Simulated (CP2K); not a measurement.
## Inner-shell spectrum of naphthalene

Aim: the absorption lines of gas-phase naphthalene (C K edge), atom by atom, and how they depend on functional, basis and the core-level correction.

Program: CP2K 2026.2. Level of theory: linear-response TDDFT with core-valence separation, all-electron GAPW. Results are calculated unless marked as measured.

### Step 1. The structure

Bond lengths: C1–C2 1.392 Å, C2–C3 1.396 Å, C3–C4 1.404 Å, C4–C5 1.404 Å, C5–C6 1.396 Å, C6–C7 1.392 Å, C7–C8 1.396 Å, C4–C9 1.414 Å, C8–C9 1.404 Å, C1–C10 1.396 Å, C9–C10 1.404 Å, C1–H11 1.087 Å, C2–H12 1.087 Å, C3–H13 1.088 Å. Angles: C1–C2–C3 120.0°, C1–C2–H12 120.1°, C3–C2–H12 120.0°, C2–C1–C10 120.0°, C2–C1–H11 120.1°, C10–C1–H11 119.9°, C2–C3–C4 120.7°, C2–C3–H13 118.9°, C4–C3–H13 120.3°, C3–C4–C5 121.5°, C3–C4–C9 119.3°, C5–C4–C9 119.3°, C4–C5–C6 120.7°, C4–C5–H14 120.3°.

### Step 2. Relaxing the start structure

The start structure is a rough guess, built from the bonding pattern.

run.inp reads:

```
&GLOBAL
  PROJECT mol
  RUN_TYPE GEO_OPT
  PRINT_LEVEL LOW
  PREFERRED_DIAG_LIBRARY SCALAPACK
&END GLOBAL
&MOTION
  &GEO_OPT
    OPTIMIZER BFGS
    MAX_ITER 60
    MAX_FORCE 6.0E-4
    MAX_DR 6.0E-3
    RMS_DR 3.0E-3
  &END GEO_OPT
&END MOTION
&FORCE_EVAL
  &DFT
    BASIS_SET_FILE_NAME BASIS_MOLOPT_UZH
    POTENTIAL_FILE_NAME POTENTIAL_UZH
    CHARGE 0
    &MGRID
      CUTOFF 320
      REL_CUTOFF 40
    &END MGRID
    &SCF
      EPS_SCF 1.0E-6
      MAX_SCF 60
    &END SCF
    &XC
      &XC_FUNCTIONAL PBE
      &END XC_FUNCTIONAL
    &END XC
  &END DFT
  &SUBSYS
    &CELL
      ABC 15 15 15
      PERIODIC XYZ
    &END CELL
    &TOPOLOGY
      &CENTER_COORDINATES
      &END CENTER_COORDINATES
    &END TOPOLOGY
    &COORD
      C     2.277900    1.103700   -0.045900
      C     2.517400   -0.264400    0.043000
      C     1.446600   -1.158800    0.088300
      C     0.121700   -0.695100    0.045100
      C    -0.967000   -1.581200    0.089700
      C    -2.277900   -1.103700    0.045900
      C    -2.517400    0.264400   -0.043000
      C    -1.446600    1.158800   -0.088300
      C    -0.121700    0.695100   -0.045200
      C     0.967000    1.581200   -0.089700
      H     3.110800    1.801000   -0.081200
      H     3.537700   -0.637300    0.077200
      H     1.653700   -2.224200    0.157700
      H    -0.799800   -2.653600    0.159200
      H    -3.110800   -1.801000    0.081200
      H    -3.537700    0.637300   -0.077200
      H    -1.653700    2.224200   -0.157700
      H     0.799800    2.653600   -0.159200
    &END COORD
    &KIND C
      BASIS_SET TZV2P-MOLOPT-PBE-GTH-q4
      POTENTIAL GTH-PBE-q4
    &END KIND
    &KIND H
      BASIS_SET TZV2P-MOLOPT-PBE-GTH-q1
      POTENTIAL GTH-PBE-q1
    &END KIND
  &END SUBSYS
&END FORCE_EVAL
```

Command:

```sh
> OMP_NUM_THREADS=2 cp2k.psmp -i run.inp -o run.out
```

Numbers of over 12 decimals in the logs are rounded to 6 here.

The log of the run:

```text
 [... set-up and first SCF ...]
    15 DIIS/Diag.  0.46E-06    4.1     0.00000063       -61.6299634786 -6.39E-12
  *** SCF run converged in    15 steps ***
  Electronic density on regular grids:        -48.0000000001       -0.0000000001
  Core density on regular grids:               47.9999999962       -0.0000000038
  Total charge density on r-space grids:       -0.0000000039
  Total charge density g-space grids:          -0.0000000039
  Overlap energy of the core charge distribution:               4.98729e-06
[...]
Total charge density on r-space grids:       -0.0000000039
  Total charge density g-space grids:          -0.0000000039
  Overlap energy of the core charge distribution:               4.61569e-06
  Self energy of the core charge distribution:               -144.567593
  Core Hamiltonian energy:                                     45.589620
  Hartree energy:                                              57.579167
  Exchange-correlation energy:                                -20.234203
  Total energy:                                               -61.633004
 ENERGY| Total FORCE_EVAL ( QS ) energy [hartree]            -61.633004
```

Elapsed: 5.8 min, on 2 threads of Intel Xeon Platinum 8488C (Sapphire Rapids), shared host; peak memory 1.6 GiB.

The optimisation converged. Bond lengths (Å): C1–C2 1.417, C1–C10 1.380, C2–C3 1.380, C3–C4 1.422, C4–C5 1.421, C4–C9 1.438, C5–C6 1.380, C6–C7 1.417, C7–C8 1.380, C8–C9 1.422, C9–C10 1.421, C–H 1.090.

### Step 3. C K edge, PBEh(45%), aug-cc-pVDZ

One atom of each bonding pattern is excited: C1 (bonded to 2 C and H), counted 4 times, C3 (bonded to 2 C and H), counted 4 times and C4 (bonded to 3 C), counted 2 times.

run.inp reads:

```
&GLOBAL
  PROJECT mol
  RUN_TYPE ENERGY
  PRINT_LEVEL LOW
  PREFERRED_DIAG_LIBRARY SCALAPACK
&END GLOBAL
&FORCE_EVAL
  &DFT
    BASIS_SET_FILE_NAME EMSL_BASIS_SETS
    POTENTIAL_FILE_NAME POTENTIAL
    AUTO_BASIS RI_XAS MEDIUM
    CHARGE 0
    &MGRID
      CUTOFF 300
      REL_CUTOFF 50
      NGRIDS 5
    &END MGRID
    &QS
      METHOD GAPW
    &END QS
    &POISSON
      PERIODIC NONE
      PSOLVER WAVELET
    &END POISSON
    &SCF
      SCF_GUESS ATOMIC
      EPS_SCF 1.0E-07
      MAX_SCF 60
    &END SCF
    &XC
      &XC_FUNCTIONAL
        &HYB_GGA_XC_PBEH
          _BETA 0.45
        &END HYB_GGA_XC_PBEH
      &END XC_FUNCTIONAL
      &HF
        FRACTION 0.45
        &MEMORY
          MAX_MEMORY 6000
        &END MEMORY
      &END HF
    &END XC
    &XAS_TDP
      &DONOR_STATES
        DEFINE_EXCITED BY_INDEX
        ATOM_LIST 1 3 4
        STATE_TYPES 1s 1s 1s
        N_SEARCH 10
        LOCALIZE
      &END DONOR_STATES
      TAMM_DANCOFF T
      N_EXCITED 30
      GRID C 150 200
      &KERNEL
        RI_REGION 3
        &XC_FUNCTIONAL
          &HYB_GGA_XC_PBEH
            _BETA 0.45
          &END HYB_GGA_XC_PBEH
        &END XC_FUNCTIONAL
        &EXACT_EXCHANGE
          FRACTION 0.45
        &END EXACT_EXCHANGE
      &END KERNEL
    &END XAS_TDP
    &LOCALIZE
    &END LOCALIZE
  &END DFT
  &SUBSYS
    &CELL
      ABC 16 16 16
      PERIODIC NONE
    &END CELL
    &TOPOLOGY
      &CENTER_COORDINATES
      &END CENTER_COORDINATES
    &END TOPOLOGY
    &COORD
      C     2.279459    1.114868   -0.047021
      C     2.521428   -0.278326    0.043664
      C     1.466868   -1.167679    0.088955
      C     0.122793   -0.706849    0.045929
      C    -0.985993   -1.594308    0.090708
      C    -2.279457   -1.114869    0.047004
      C    -2.521429    0.278324   -0.043681
      C    -1.466869    1.167681   -0.088909
      C    -0.122793    0.706846   -0.045995
      C     0.985994    1.594311   -0.090662
      H     3.119927    1.808079   -0.081559
      H     3.547409   -0.645013    0.077410
      H     1.652824   -2.240640    0.158639
      H    -0.796389   -2.666753    0.160076
      H    -3.119926   -1.808077    0.081578
      H    -3.547410    0.645014   -0.077391
      H    -1.652823    2.240639   -0.158654
      H     0.796389    2.666752   -0.160091
    &END COORD
    &KIND C
      BASIS_SET aug-cc-pVDZ
      POTENTIAL ALL
    &END KIND
    &KIND H
      BASIS_SET aug-cc-pVDZ
      POTENTIAL ALL
    &END KIND
  &END SUBSYS
&END FORCE_EVAL
```

The log of the run:

```text
[banner, memory and clock lines left out]
 [... set-up lines ...]
 [... banner ...]
 TOTAL NUMBERS AND MAXIMUM NUMBERS
  Total number of            - Atomic kinds:                                   2
                             - Atoms:                                         18
                             - Shell sets:                                   120
                             - Shells:                                       130
                             - Primitive Cartesian functions:                226
                             - Cartesian basis functions:                    322
                             - Spherical basis functions:                    302
  Maximum angular momentum of the orbital basis functions:                     2
 SCF PARAMETERS         Density guess:                                    ATOMIC
                        max_scf:                                              60
                        max_scf_history:                                       0
                        max_diis:                                              4
                        eps_scf:                                        1.00E-07
                        eps_scf_history:                                0.00E+00
                        eps_diis:                                       1.00E-01
                        eps_eigval:                                     1.00E-05
                        level_shift [a.u.]:                             0.000000
                        Mixing method:                           DIRECT_P_MIXING
                        No outer SCF
 Extrapolation method: initial_guess
 Number of electrons:                                                         68
 Number of occupied orbitals:                                                 34
 Number of molecular orbitals:                                                34
 Number of orbital functions:                                                302
 Number of independent orbital functions:                                    302
 SCF WAVEFUNCTION OPTIMIZATION
  Step     Update method      Time    Convergence         Total energy    Change
     1 P_Mix/Diag. 0.40E+00   84.4    10.51160861      -388.9667880711 -3.89E+02
     2 P_Mix/Diag. 0.40E+00   15.9     4.75621310      -387.1955214461  1.77E+00
     3 P_Mix/Diag. 0.40E+00   15.4     2.78976188      -386.3752487170  8.20E-01
     4 P_Mix/Diag. 0.40E+00   15.2     1.63609933      -385.9756298939  4.00E-01
     5 P_Mix/Diag. 0.40E+00   14.7     0.95547323      -385.7702464808  2.05E-01
     6 P_Mix/Diag. 0.40E+00   14.7     0.55436063      -385.6597593124  1.10E-01
     7 P_Mix/Diag. 0.40E+00   15.4     0.31887926      -385.5981996203  6.16E-02
     8 P_Mix/Diag. 0.40E+00   15.3     0.18146774      -385.5630285028  3.52E-02
     9 P_Mix/Diag. 0.40E+00   15.9     0.10190886      -385.5425872436  2.04E-02
    10 P_Mix/Diag. 0.40E+00   19.7     0.07261144      -385.5305719145  1.20E-02
    11 DIIS/Diag.  0.47E-03   20.6     0.07552779      -385.5234574522  7.11E-03
    12 DIIS/Diag.  0.18E-04   17.4     0.00016940      -385.5129342094  1.05E-02
    13 DIIS/Diag.  0.55E-05   18.0     0.00010603      -385.5129342123 -2.87E-09
    14 DIIS/Diag.  0.35E-05   19.7     0.00007129      -385.5129342124 -1.33E-10
    15 DIIS/Diag.  0.68E-06   13.4     0.00002248      -385.5129342125 -5.58E-11
    16 DIIS/Diag.  0.16E-06   13.2     0.00000335      -385.5129342125 -3.98E-12
    17 DIIS/Diag.  0.43E-07   13.0     0.00000027      -385.5129342125 -1.02E-12
    18 DIIS/Diag.  0.36E-07   13.0     0.00000023      -385.5129342125  6.25E-13
    19 DIIS/Diag.  0.35E-08   13.3     0.00000002      -385.5129342125  6.25E-13
  *** SCF run converged in    19 steps ***
  Electronic density on regular grids:        -49.3654458153       18.6345541847
  Core density on regular grids:               68.0000000000       -0.0000000000
  Hard and soft densities (Lebedev):         -603.0844214040     -584.4498663718
  Total Rho_soft + Rho1_hard - Rho1_soft      -68.0000008475
  Total charge density (r-space):              -0.0000008475
  Total Rho_soft + Rho0_soft (g-space):        -0.0000009420
  Overlap energy of the core charge distribution:               1.85773e-05
  Self energy of the core charge distribution:               -302.411258
  Core Hamiltonian energy:                                    -69.638319
  Hartree energy:                                             123.703102
  Exchange-correlation energy:                                -12.475211
  Hartree-Fock Exchange energy:                               -24.600456
  GAPW| Exc from hard and soft atomic rho1:                   -19.733260
  GAPW| local Eh = 1 center integrals:                        -80.357551
  Total energy:                                              -385.512934
  !===========================================================================!
  !                              XAS TDP                                      !
  !    Starting TDDFPT driven X-rays absorption spectroscopy calculations     !
  !===========================================================================!
  # Create and initialize the XAS_TDP environment
 LOCALIZE| The spread relative to a set of orbitals is computed
 LOCALIZE| Orbitals to be localized: Those with index between          1 and       10
 LOCALIZE| Spread defined by the Berry phase operator
 LOCALIZE| Optimal unitary transformation generated by Jacobi algorithm
  XAS_TDP| Reference calculation: Restricted Closed-Shell Kohn-Sham
  XAS_TDP| Tamm-Dancoff Approximation (TDA): On
  XAS_TDP| Transition Dipole Representation: VELOCITY
  XAS_TDP| EPS_PGF_XAS: 1.0E-05 (= EPS_PGF_ORB)
  XAS_TDP| EPS_FILTER: 1.0E-10
  XAS_TDP| Radial Grid(s) Info: Kind,  na,  nr
                                   C, 150, 200
  XAS_TDP| RI Region's Radius:  3.00 Ang
  XAS_TDP| XC Kernel Functional(s) used for the kernel:
 [... set-up lines ...]
  XAS_TDP| Exact Exchange Kernel: Yes
  EXACT_EXCHANGE| Scale: 0.450
  EXACT_EXCHANGE| Potential : Coulomb
  EXACT_EXCHANGE| EPS_SCREENING: 1.0E-08
  XAS_TDP| Overlap matrix occupation:  1.00
  # Localizing core orbitals for better identification
    Spread Functional     sum_in -w_i ln(|z_in|^2)    sum_in w_i(1-|z_in|^2)
                          sum_in w_i(1-|z_in|^2)/n
    Initial Spread (Berry) :               158.6406105930      123.7997066430
                                            12.3799706643
    Localization by iterative Jacobi rotation
    Localization  for spin   1 converged in      5 iterations
    Spread Functional     sum_in -w_i ln(|z_in|^2)    sum_in w_i(1-|z_in|^2)
                          sum_in w_i(1-|z_in|^2)/n
    Total Spread (Berry) :                   0.9846092549        0.9839118363
                                             0.0983911836
  # Diagonalize localized MOs wrt the KS matrix in the subspace of each excited
    atom for better donor state identification.
  # Assign the relevant subset of the   10  lowest energy MOs to excited atoms
                    Associated    Associated        Distance to   MO spread (Ang^2)
  Spin  MO index    atom index     atom kind    MO center (Ang)   -w_i ln(|z_ij|^2)
     1         2             4             C          1.872E-07           2.757E-02
     1         7             3             C          6.161E-06           2.757E-02
     1         9             1             C          1.290E-06           2.757E-02
  # Integrating the xc kernel on the atomic grids ...
      Excited atom, natoms in RI_REGION:
                 1                    9
                 3                   10
                 4                   12
  # Computing the RI 3-center Coulomb integrals ...
  # Computing the RI 3-center Exchange integrals for batch    1(/   2) of 2 atoms of kind: C
  # Start of calculations for donor state of type 1s for atom   3 of kind C
    The following localized MO(s) have been associated with the donor state(s)
    based on the overlap with the components of a minimal STO basis:
                                             Spin   MO index     overlap(sum)
                                                1          7          0.96419
    The next best overlap for spin 1 is 0.00000 for MO with index    1
    Mulliken population analysis retricted to the associated MO(s) yields:
                                                  Spin  MO index     charge
                                                     1         7      0.961
    Calculations done:
    First singlet XAS excitation energy (eV):                280.996991
  # Start of calculations for donor state of type 1s for atom   4 of kind C
    The following localized MO(s) have been associated with the donor state(s)
    based on the overlap with the components of a minimal STO basis:
                                             Spin   MO index     overlap(sum)
                                                1          2          0.96453
    The next best overlap for spin 1 is 0.00000 for MO with index    1
    Mulliken population analysis retricted to the associated MO(s) yields:
                                                  Spin  MO index     charge
                                                     1         2      0.962
    Calculations done:
    First singlet XAS excitation energy (eV):                281.845973
  # Computing the RI 3-center Exchange integrals for batch    2(/   2) of 1 atoms of kind: C
  # Start of calculations for donor state of type 1s for atom   1 of kind C
    The following localized MO(s) have been associated with the donor state(s)
    based on the overlap with the components of a minimal STO basis:
                                             Spin   MO index     overlap(sum)
                                                1          9          0.97422
    The next best overlap for spin 1 is 0.00000 for MO with index    1
    Mulliken population analysis retricted to the associated MO(s) yields:
                                                  Spin  MO index     charge
                                                     1         9      0.972
    Calculations done:
    First singlet XAS excitation energy (eV):                281.281199
  !===========================================================================!
  !     End of TDDFPT driven X-rays absorption spectroscopy calculations      !
  !===========================================================================!
 ENERGY| Total FORCE_EVAL ( QS ) energy [hartree]           -385.512934
```

Wall time 6.7 min (2 threads); peak memory 6 GiB; 12 min of CPU time.

302 basis functions. The leading line of an atom is its first one with 35 % of the strongest within 2.5 eV of its lowest line over the strength cut. The first lines with a strength over 0.0015, states within 0.01 eV together:

```csv
atom,energy (eV),states,"strength, one atom"
"C1 (bonded to 2 C and H), 4 alike",281.28,1,0.0482
,283.11,1,0.0035
,284.23,1,0.0110
,285.36,1,0.0020
,286.03,1,0.0038
,286.67,1,0.0045
,286.92,1,0.0060
"C3 (bonded to 2 C and H), 4 alike",281.00,1,0.0484
,284.29,1,0.0120
,284.44,1,0.0027
,285.91,1,0.0021
,285.95,1,0.0058
,286.86,1,0.0024
,286.93,1,0.0065
"C4 (bonded to 3 C), 2 alike",281.85,1,0.0530
,284.02,1,0.0021
,286.66,1,0.0023
,287.54,2,0.0031
,288.19,1,0.0025
,288.21,1,0.0104
,288.35,1,0.0031
```

On this uncorrected scale the thresholds (GW2X ionisation energy less its shift, from the run below) lie at C1 286.1, C3 286.1 and C4 286.4 eV; lines above them are discretised continuum.

Broadened with Gaussians of full width 0.5 eV, alike atoms added (oscillator strength per eV; rows of zeros left out):

| E (eV) | sum | C1 | C3 | C4 |
| --- | --- | --- | --- | --- |
| 280.25 | 0.001 | 0.000 | 0.001 | 0.000 |
| 280.50 | 0.024 | 0.000 | 0.024 | 0.000 |
| 280.75 | 0.201 | 0.016 | 0.185 | 0.000 |
| 281.00 | 0.515 | 0.151 | 0.364 | 0.000 |
| 281.25 | 0.541 | 0.358 | 0.179 | 0.004 |
| 281.50 | 0.287 | 0.213 | 0.022 | 0.053 |
| 281.75 | 0.212 | 0.032 | 0.001 | 0.180 |
| 282.00 | 0.154 | 0.001 | 0.000 | 0.153 |
| 282.25 | 0.033 | 0.000 | 0.000 | 0.033 |
| 282.50 | 0.002 | 0.000 | 0.000 | 0.002 |
| 282.75 | 0.006 | 0.006 | 0.000 | 0.000 |
| 283.00 | 0.023 | 0.023 | 0.000 | 0.000 |
| 283.25 | 0.023 | 0.021 | 0.002 | 0.000 |
| 283.50 | 0.007 | 0.005 | 0.002 | 0.000 |
| 283.75 | 0.014 | 0.006 | 0.004 | 0.004 |
| 284.00 | 0.091 | 0.045 | 0.038 | 0.008 |
| 284.25 | 0.189 | 0.082 | 0.103 | 0.004 |
| 284.50 | 0.112 | 0.037 | 0.074 | 0.001 |
| 284.75 | 0.022 | 0.006 | 0.016 | 0.000 |
| 285.00 | 0.017 | 0.009 | 0.008 | 0.000 |
| 285.25 | 0.037 | 0.019 | 0.016 | 0.001 |
| 285.50 | 0.041 | 0.019 | 0.019 | 0.003 |
| 285.75 | 0.085 | 0.028 | 0.055 | 0.002 |
| 286.00 | 0.120 | 0.047 | 0.070 | 0.003 |
| 286.25 | 0.063 | 0.031 | 0.027 | 0.005 |
| 286.50 | 0.066 | 0.038 | 0.020 | 0.008 |
| 286.75 | 0.140 | 0.070 | 0.059 | 0.011 |
| 287.00 | 0.138 | 0.061 | 0.069 | 0.008 |
| 287.25 | 0.061 | 0.024 | 0.027 | 0.009 |
| 287.50 | 0.039 | 0.010 | 0.013 | 0.016 |
| 287.75 | 0.055 | 0.022 | 0.014 | 0.019 |
| 288.00 | 0.117 | 0.045 | 0.027 | 0.045 |
| 288.25 | 0.153 | 0.044 | 0.032 | 0.077 |
| 288.50 | 0.111 | 0.035 | 0.020 | 0.056 |
| 288.75 | 0.055 | 0.028 | 0.008 | 0.018 |

(Part 1 of 3 ends here.)

[Banner, clock and machine lines of the logs are left out without a mark of their own.]

[Logs are printed without paths, hosts, clocks, repeated set-up lines and the standing remarks that a program may print on its own settings, such as how far it seeks lower states.]

[Hosts, paths, dates, database ids (printed as entryN), source tags and the programs' standing remarks are cut or masked in the printed files.]
